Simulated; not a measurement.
# As (Pm-3m, 1 atom in the cell): a soft mode frozen in, part 2 of 3

Which phase does As (Pm-3m, 1 atom in the cell) fall into along its unstable mode, and how much energy does it gain?

DFT PBEsol, scalar-relativistic, plane waves, PAW.

So far, highest frequency on the path or at a solved wavevector (cm⁻¹): step 2 (phonons on a q mesh) 192. Also lowest frequency on the path (cm⁻¹): step 2 -196.

This is not the structure that As takes at ambient pressure and room temperature (space group No. 166); it is a model or a phase of other conditions.

## Step 6: Relaxing from the distorted cell

Starting from the lowest point found, all atoms and the cell are let go, so that strain and other modes of the same symmetry can join in.

Input file input.yaml:

```yaml
crystal:
  lattice:
    - [2.6885784294, 2.6885784294, 0.0]
    - [2.6885784294, 0.0, 2.6885784294]
    - [2.6885784294, 0.0, -2.6885784294]
  atoms:
    - { symbol: As, position: [0.4699361429, 0.2650319285, 0.7349680715] }
    - { symbol: As, position: [0.5300638571, 0.7349680715, 0.2650319285] }
kpoints:
  mp_grid: { grid: [14, 14, 14] }
hamiltonian:
  xc: pbesol
scf:
  occupations: { method: methfessel_paxton, width: 0.15 }
output:
  forces: true
  stress: true
  eigenvalues: true
  write_density: true
  write_potential: true
  elf: true
  volumetric_format: npy
relax:
  adjacent_minimum: "off"
  f_tol: 0.002
  max_steps: 120
  cell: { stress_tol: 0.03 }
```

Launch:

```bash
dft run input.yaml --threads 4 --pin off --max-ram 7168MiB --backend cpu --events-out ev --progress --plain --runs-dir out
```

Numbers of over 12 decimals in the logs are rounded to 6 here.

Log:

```text
[...]
Crystal: 2 atoms, lattice volume = 38.869 Å³
Basis set: ecut = 420 eV, 749 PW (Γ), exchange–correlation on 54×54×54 points (8 copies of the dense FFT grid, shifted against one another)
Bands: 19, of which v1, the nominal top of the filled ones, is band 15 counted from 1 (14 counted from 0)
Symmetry: 12 space group operations
[...]
k-points: 288 of 2744
[...]
SCF iter   1: F=—  HF=-9625.989256 eV  |F-HF|=—  |Δ(HF+E_count)|=         —  Δρ=2.05e-3  dr2=1.15e-3  ethr=1.77e-3  ⟨swp⟩=5.0  Hψ=24266  notcnv=0
[...]
SCF iter   6: F=-9625.988474 eV  HF=-9625.988474 eV  |F-HF|=2.56e-9  |Δ(HF+E_count)|=   7.10e-8  S|Δr|=    0.00e0  Δρ=5.13e-6  dr2=1.00e-8  ethr=3.33e-10  ⟨swp⟩=8.0  Hψ=33449  notcnv=0
SCF 1 converged in 6 iterations: F = -9625.988474 eV  dr2 = 1.00e-8
[...]
relax step   1: F+E_penalty+E_count = -9625.98847411 eV  Δ(F+E_penalty+E_count) = +0.000e0 eV  max|allowed force component| = 2.725e-2 eV/Å  Δτ_max = 0.0000 Å  P = +3.316 GPa  Ω = 38.869 Å³  (6 SCF iters, dr2 threshold 1.00e-7 eV, accepted)
Crystal: 2 atoms, lattice volume = 40.971 Å³
Basis set: ecut = 420 eV, 821 PW (Γ), exchange–correlation on 54×54×54 points (8 copies of the dense FFT grid, shifted against one another)
[...]
iter 1 solved again at ethr=4.37e-6 eV; its pass at ethr=3.10e-3 eV (dr2=1.31e-3 eV) is discarded
[...]
SCF iter   6: F=-9626.034876 eV  HF=-9626.034876 eV  |F-HF|=2.53e-9  |Δ(HF+E_count)|=   1.06e-7  S|Δr|=    0.00e0  Δρ=8.23e-6  dr2=3.36e-8  ethr=6.67e-10  ⟨swp⟩=9.5  Hψ=39969  notcnv=0
SCF 2 converged in 6 iterations: F = -9626.034876 eV  dr2 = 3.36e-8
relax step   2: F+E_penalty+E_count = -9626.03487586 eV  Δ(F+E_penalty+E_count) = -4.640e-2 eV  max|allowed force component| = 9.133e-2 eV/Å  Δτ_max = 0.0197 Å  P = -0.203 GPa  Ω = 40.971 Å³  energy of the carried Pulay correction = -3.533e-4 eV  (6 SCF iters, dr2 threshold 2.00e-7 eV, accepted)
Crystal: 2 atoms, lattice volume = 41.392 Å³
[...]
SCF iter   5: F=-9626.042943 eV  HF=-9626.042943 eV  |F-HF|=4.19e-8  |Δ(HF+E_count)|=   4.88e-7  S|Δr|=    0.00e0  Δρ=1.67e-5  dr2=1.63e-7  ethr=6.67e-10  ⟨swp⟩=6.3  Hψ=38295  notcnv=0
SCF 3 converged in 5 iterations: F = -9626.042943 eV  dr2 = 1.63e-7
relax step   3: F+E_penalty+E_count = -9626.04294259 eV  Δ(F+E_penalty+E_count) = -8.067e-3 eV  max|allowed force component| = 6.361e-2 eV/Å  Δτ_max = 0.0124 Å  P = -0.201 GPa  Ω = 41.392 Å³  energy of the carried Pulay correction = -4.218e-4 eV  (5 SCF iters, dr2 threshold 2.00e-7 eV, accepted)
[...]
relax step   4: F+E_penalty+E_count = -9626.04406809 eV  Δ(F+E_penalty+E_count) = -1.126e-3 eV  max|allowed force component| = 3.892e-2 eV/Å  Δτ_max = 0.0164 Å  P = -0.096 GPa  Ω = 41.799 Å³  energy of the carried Pulay correction = -4.874e-4 eV  (4 SCF iters, dr2 threshold 2.00e-7 eV, accepted)
[...]
relax step   5: F+E_penalty+E_count = -9626.04458079 eV  Δ(F+E_penalty+E_count) = -5.127e-4 eV  max|allowed force component| = 8.481e-4 eV/Å  Δτ_max = 0.0051 Å  P = +0.048 GPa  Ω = 41.622 Å³  energy of the carried Pulay correction = -4.589e-4 eV  (4 SCF iters, dr2 threshold 1.48e-7 eV, accepted)
[...]
relax step   6: F+E_penalty+E_count = -9626.04458202 eV  Δ(F+E_penalty+E_count) = -1.224e-6 eV  max|allowed force component| = 7.133e-5 eV/Å  Δτ_max = 0.0003 Å  P = -0.001 GPa  Ω = 41.651 Å³  energy of the carried Pulay correction = -4.636e-4 eV  (3 SCF iters, dr2 threshold 1.02e-8 eV, accepted)
[...]
relax step   7: F+E_penalty+E_count = -9626.04557382 eV  Δ(F+E_penalty+E_count) = -9.918e-4 eV  max|allowed force component| = 3.663e-4 eV/Å  Δτ_max = 0.0000 Å  P = +0.034 GPa  Ω = 41.651 Å³  stress off target by 8.53e-2 GPa  SCF on the basis re-selected at this cell (its energy is not comparable with the rows above)  (6 SCF iters)
[...]
relax step   8: F+E_penalty+E_count = -9626.04558445 eV  Δ(F+E_penalty+E_count) = -1.064e-5 eV  max|allowed force component| = 5.600e-4 eV/Å  Δτ_max = 0.0007 Å  P = -0.002 GPa  Ω = 41.701 Å³  energy of the carried Pulay correction = -7.694e-6 eV  (3 SCF iters, dr2 threshold 1.82e-8 eV, accepted)
[...]
SCF iter   4: F=-9626.045592 eV  HF=-9626.045592 eV  |F-HF|=0.00e0  |Δ(HF+E_count)|=  1.02e-10  S|Δr|=    0.00e0  Δρ=3.15e-8  dr2=4.24e-13  ethr=1.00e-12  ⟨swp⟩=4.0  Hψ=22895  notcnv=0
SCF 9 converged in 4 iterations: F = -9626.045592 eV  dr2 = 4.24e-13
relax step   9: F+E_penalty+E_count = -9626.04559196 eV  Δ(F+E_penalty+E_count) = -7.506e-6 eV  max|allowed force component| = 5.533e-4 eV/Å  Δτ_max = 0.0000 Å  P = -0.002 GPa  Ω = 41.701 Å³  stress off target by 2.85e-3 GPa  SCF on the basis re-selected at this cell (its energy is not comparable with the rows above)  (4 SCF iters)
[...]
SCF converged after 4 iterations
[...]
Free energy (F): -9626.045592 eV
[...]
Internal energy: -9626.046042 eV  (E = F + TS)
E sigma→0 (E₀):  -9626.045704 eV
Entropy (-TS):   0.000450 eV (0.225 meV/atom)
Fermi energy:    11.163446 eV
[...]
--- Forces (eV/Å), atoms counted from 1 ---
  atom   1  As    -0.00055334    -0.00055334     0.00055334
  atom   2  As     0.00055334     0.00055334    -0.00055334
  max |Σ_I F_I| component: 0.00e0 eV/Å
--- Stress (GPa, compression-positive) ---
       -0.001634       0.001214      -0.001214
        0.001214      -0.001634      -0.001214
       -0.001214      -0.001214      -0.001634
  P = ⅓ Tr σ = -0.0016 GPa (-0.016 kbar)
--- Band table (eV; the first three rows and the last of 288) ---
  k-point 0: bands = [... 11 lower, 5.5141, 8.7118, 9.0230, 9.0230, 13.1897, 14.2174, 14.2174, 17.5797]
  k-point 1: bands = [... 11 lower, 5.2172, 8.7381, 8.9878, 9.0786, 13.2542, 14.0496, 14.1045, 17.1744]
  k-point 2: bands = [... 11 lower, 4.4671, 8.6940, 8.8961, 9.3035, 13.2046, 13.6722, 13.7612, 16.7115]
  k-point 287: bands = [... 11 lower, 0.7041, 9.3783, 9.3783, 10.4162, 11.4663, 11.4663, 12.6505, 19.5093]
--- Relaxed structure (7 steps of the walk, 7 accepted, 2 SCFs on fresh bases) ---
  F+E_penalty+E_count = -9626.04559196 eV   max|allowed force component| = 5.533e-4 eV/Å   (the final SCF, on the basis selected at the relaxed cell)
  cell:  # Å, volume = 41.7009 Å³
    - [2.835095, 2.835095, -0.160861]
    - [2.674234, -2.7755575615628914e-17, 2.674234]
    - [2.835095, 0.160861, -2.835095]
  atoms:
    - { symbol: As, position: [0.460387, 0.269807, 0.730193] }
    - { symbol: As, position: [0.539613, 0.730193, 0.269807] }
```

Run time: 28 s. Hardware: 4 threads of Arm Neoverse V1, shared host; peak memory 0.5 GiB; 1.8 min of CPU time.

The steps of the relaxation:

| step | energy less that of the first step (eV) | largest force component (eV/Å) | pressure (GPa) | volume (Å³) |
| --- | --- | --- | --- | --- |
| 1 | 0.0000 | 0.0272 | 3.32 | 38.87 |
| 2 | -0.0464 | 0.0913 | -0.20 | 40.97 |
| 3 | -0.0545 | 0.0636 | -0.20 | 41.39 |
| 4 | -0.0556 | 0.0389 | -0.10 | 41.80 |
| 5 | -0.0561 | 0.0008 | 0.05 | 41.62 |
| 6 | -0.0561 | 0.0001 | 0.00 | 41.65 |
| 7* | -0.0571 | 0.0004 | 0.03 | 41.65 |
| 8 | -0.0571 | 0.0006 | 0.00 | 41.70 |
| 9* | -0.0571 | 0.0006 | 0.00 | 41.70 |

Relaxation steps marked * repeat the geometry before them on a plane-wave basis chosen anew for their cell, so energy and pressure can jump there.

The run keeps the 12 symmetry operations that it works with, so distortions that break them were not tested.

```csv
"conventional cell, symmetrised",before,after,change
a (Å),3.802,3.782,-0.5 %
b (Å),3.802,3.782,-0.5 %
c (Å),9.314,10.100,+8.4 %
volume (Å³/atom),19.43,20.85,+7.3 %
```

The atoms that moved most (Å, as changes of fractional coordinates times the final cell):

```csv
atom,dx,dy,dz,length
As1,-0.028,-0.028,0.028,0.048
As2,0.028,0.028,-0.028,0.048
```

The relaxed structure:

```
As
1.0
     2.83509    2.83509   -0.16086
     2.67423    0.00000    2.67423
     2.83509    0.16086   -2.83509
As
2
Direct
  0.46039 0.26981 0.73019
  0.53961 0.73019 0.26981
```

Numbers from this step:

```yaml
pressure: -0.001634 GPa
volume_per_atom: 20.85 Å³
```

Electrostatic potential energy in the ac plane of the conventional cell at fractional y = 0.000, with atoms of As within 0.2 Å of it. With pseudopotentials it is smooth inside the atoms' cores, unlike the true potential.

Values in eV, 24 rows by 14 columns, each cell a mean:
```
14 14 13 12 11  9  7  6  8 10 11 13 14 14
14 14 13 12 11  9  7  6  7 10 12 13 14 14
13 13 13 13 12 11  9  9 10 11 12 13 13 13
 8  9 11 12 12 12 12 12 12 12 12 12 10  8
-4 -4 -1  7 11 13 13 14 13 12 10  3 -3 -5
12  7 -4 -2  8 12 13 14 13 11  4 -6  0 11
14 13 -1 -5  7 11 12 13 12 10  2 -6  6 14
 4 -1 -6  1  8 10 11 11 11 10  6 -4 -5  2
-2  0  5  9 10  9  8  7  8 10 10  8  3 -1
11 11 12 12 11  9  7  6  7 10 11 12 11 11
14 14 14 13 12 11  9  9 10 11 12 13 14 14
14 14 14 14 13 12 11 11 12 12 13 14 14 14
14 14 14 13 13 12 11 11 11 12 13 14 14 14
13 13 13 13 11 10  8  7  9 10 12 13 13 13
 7  8 10 11 10  9  7  6  7 10 11 11  9  7
-5 -5 -1  6 10 10  9  9  9 10  9  3 -3 -6
12  7 -5 -3  8 11 12 12 11 10  4 -6  0 10
14 13 -1 -5  7 11 13 13 12 10  2 -6  6 14
 6  0 -6  1  9 12 13 14 13 12  7 -3 -4  4
-2  0  5 10 12 13 13 13 13 13 11  8  3 -1
11 12 12 13 12 12 11 11 11 12 13 13 12 12
14 14 13 13 11 10  8  8  9 10 12 13 14 14
14 14 13 12 11  9  6  6  7  9 11 13 14 14
14 14 13 12 11  9  7  7  8 10 12 13 14 14
```
Columns run along a (3.8 Å; values clipped at the 3rd and 97th percentile), rows up along c (10.1 Å), edges of the conventional cell, whose origin can differ from the input's. Atoms in or near the plane, at fractional coordinates: As at (0.00, 0.27), As at (0.00, 0.73).

ELF in the ac plane of the conventional cell at fractional y = 0.000, with atoms of As within 0.2 Å of it. It is the smooth field of the valence electrons, not physical close to the nuclei.

Values, 24 rows by 14 columns, each cell a mean:
```
0.04 0.05 0.11 0.25 0.44 0.59 0.66 0.68 0.64 0.54 0.36 0.19 0.09 0.04
0.06 0.07 0.10 0.22 0.39 0.53 0.60 0.61 0.57 0.48 0.32 0.16 0.09 0.06
0.28 0.24 0.18 0.19 0.29 0.43 0.52 0.54 0.49 0.38 0.25 0.18 0.21 0.27
0.67 0.62 0.50 0.32 0.23 0.26 0.32 0.35 0.30 0.25 0.27 0.41 0.55 0.65
0.69 0.71 0.69 0.58 0.37 0.19 0.13 0.12 0.15 0.26 0.47 0.64 0.70 0.69
0.36 0.45 0.61 0.64 0.50 0.28 0.13 0.10 0.18 0.37 0.57 0.64 0.55 0.40
0.26 0.29 0.51 0.62 0.55 0.39 0.25 0.21 0.29 0.46 0.59 0.60 0.42 0.25
0.37 0.45 0.56 0.61 0.57 0.48 0.40 0.38 0.42 0.51 0.59 0.60 0.53 0.41
0.50 0.51 0.53 0.54 0.53 0.51 0.49 0.48 0.50 0.51 0.53 0.53 0.52 0.50
0.33 0.33 0.34 0.37 0.44 0.49 0.51 0.52 0.51 0.47 0.41 0.35 0.33 0.32
0.10 0.11 0.13 0.20 0.31 0.41 0.46 0.48 0.44 0.37 0.26 0.16 0.12 0.10
0.03 0.04 0.06 0.11 0.19 0.28 0.34 0.36 0.32 0.25 0.15 0.08 0.05 0.03
0.05 0.05 0.08 0.13 0.23 0.32 0.39 0.41 0.36 0.29 0.19 0.11 0.07 0.05
0.17 0.17 0.19 0.25 0.36 0.45 0.50 0.50 0.48 0.42 0.32 0.23 0.18 0.17
0.42 0.42 0.43 0.44 0.48 0.50 0.51 0.51 0.51 0.50 0.47 0.44 0.43 0.42
0.50 0.53 0.56 0.58 0.55 0.50 0.46 0.46 0.48 0.53 0.57 0.58 0.55 0.52
0.28 0.37 0.54 0.61 0.56 0.44 0.34 0.31 0.38 0.50 0.60 0.60 0.47 0.30
0.28 0.31 0.52 0.62 0.53 0.35 0.19 0.16 0.24 0.43 0.59 0.61 0.43 0.26
0.49 0.58 0.66 0.63 0.46 0.24 0.12 0.09 0.15 0.32 0.55 0.67 0.64 0.54
0.74 0.72 0.66 0.50 0.31 0.20 0.19 0.19 0.18 0.22 0.38 0.58 0.70 0.73
0.54 0.47 0.35 0.25 0.25 0.33 0.42 0.45 0.39 0.29 0.22 0.27 0.40 0.51
0.15 0.14 0.13 0.20 0.34 0.47 0.55 0.57 0.53 0.43 0.27 0.15 0.13 0.14
0.04 0.06 0.11 0.24 0.42 0.55 0.62 0.64 0.60 0.51 0.34 0.17 0.08 0.05
0.03 0.06 0.12 0.26 0.46 0.60 0.68 0.70 0.66 0.55 0.37 0.19 0.09 0.04
```
Columns run along a (3.8 Å), rows up along c (10.1 Å), edges of the conventional cell, whose origin can differ from the input's. Atoms in or near the plane, at fractional coordinates: As at (0.00, 0.27), As at (0.00, 0.73).

Valence density in the ac plane of the conventional cell at fractional y = 0.000, with atoms of As within 0.2 Å of it. It is the smooth field of the valence electrons, not physical close to the nuclei.

Ten steps, logarithmic in the rise over the least value, from '0' (0 e/Å³) to '9' (27 e/Å³), each cell a mean:
```
00001112110000
00000111110000
00000011100000
11100000000011
43210000001123
87421000001358
98521000011369
75321110111246
22111111111112
00001111110000
00000011100000
00000001000000
00000011000000
00000111110000
11111111111111
33211111111123
87421100011358
98521000011379
75321000001246
22110000000122
00000000000000
00000111110000
00001111110000
00001112110000
```
Columns run along a (3.8 Å), rows up along c (10.1 Å), edges of the conventional cell, whose origin can differ from the input's. Atoms in or near the plane, at fractional coordinates: As at (0.00, 0.27), As at (0.00, 0.73).

The distorted start has space group R-3m; the relaxation ends in R-3m.

## Step 7: The new phase in its own primitive cell

The relaxed structure is symmetrised, reduced to its primitive cell and relaxed tightly, as its phonons need.

Input file input.yaml:

```yaml
crystal:
  lattice:
    - [1.8909688708, 1.0917513866, 3.3665585716]
    - [-1.8909688708, 1.0917513866, 3.3665585716]
    - [0.0, -2.1835027731, 3.3665585716]
  atoms:
    - { symbol: As, position: [0.269806633, 0.269806633, 0.269806633] }
    - { symbol: As, position: [0.730193367, 0.730193367, 0.730193367] }
kpoints:
  mp_grid: { grid: [12, 12, 12] }
hamiltonian:
  xc: pbesol
scf:
  occupations: { method: methfessel_paxton, width: 0.15 }
output:
  forces: true
  stress: true
  eigenvalues: true
relax:
  adjacent_minimum: "off"
  f_tol: 0.001
  max_steps: 60
  cell: { stress_tol: 0.01 }
```

Log:

```text
[...]
Crystal: 2 atoms, lattice volume = 41.701 Å³
Basis set: ecut = 420 eV, 821 PW (Γ), exchange–correlation on 54×54×54 points (8 copies of the dense FFT grid, shifted against one another)
Bands: 19, of which v1, the nominal top of the filled ones, is band 15 counted from 1 (14 counted from 0)
Symmetry: 12 space group operations
[...]
k-points: 189 of 1728
[...]
k-point 188: bands = [... 11 lower, 0.7107, 9.3824, 9.3824, 10.4180, 11.4667, 11.4667, 12.6521, 19.5294]
--- Relaxed structure (4 steps of the walk, 4 accepted, 1 SCFs on fresh bases) ---
[...]
cell:  # Å, volume = 41.6738 Å³
    - [1.891474, 1.092043, 3.362570]
    - [-1.891474, 1.092043, 3.362570]
    - [0, -2.184086, 3.362570]
  atoms:
    - { symbol: As, position: [0.269793, 0.269793, 0.269793] }
    - { symbol: As, position: [0.730207, 0.730207, 0.730207] }
[key lines of the parts left out:]
SCF converged after 4 iterations
Free energy (F): -9626.047407 eV
Fermi energy:    11.078363 eV
P = ⅓ Tr σ = -0.0001 GPa (-0.001 kbar)
```

Run time: 9.2 s. Hardware: 4 threads; peak memory 0.44 GiB; 35 s of CPU time.

(Part 2 of 3 ends here.)

[Logs are printed without paths, hosts, clocks, repeated set-up lines and the standing remarks that a program may print on its own settings, such as how far it seeks lower states.]

[Hosts, paths, dates, database ids (printed as entryN), source tags and the programs' standing remarks are cut or masked in the printed files.]
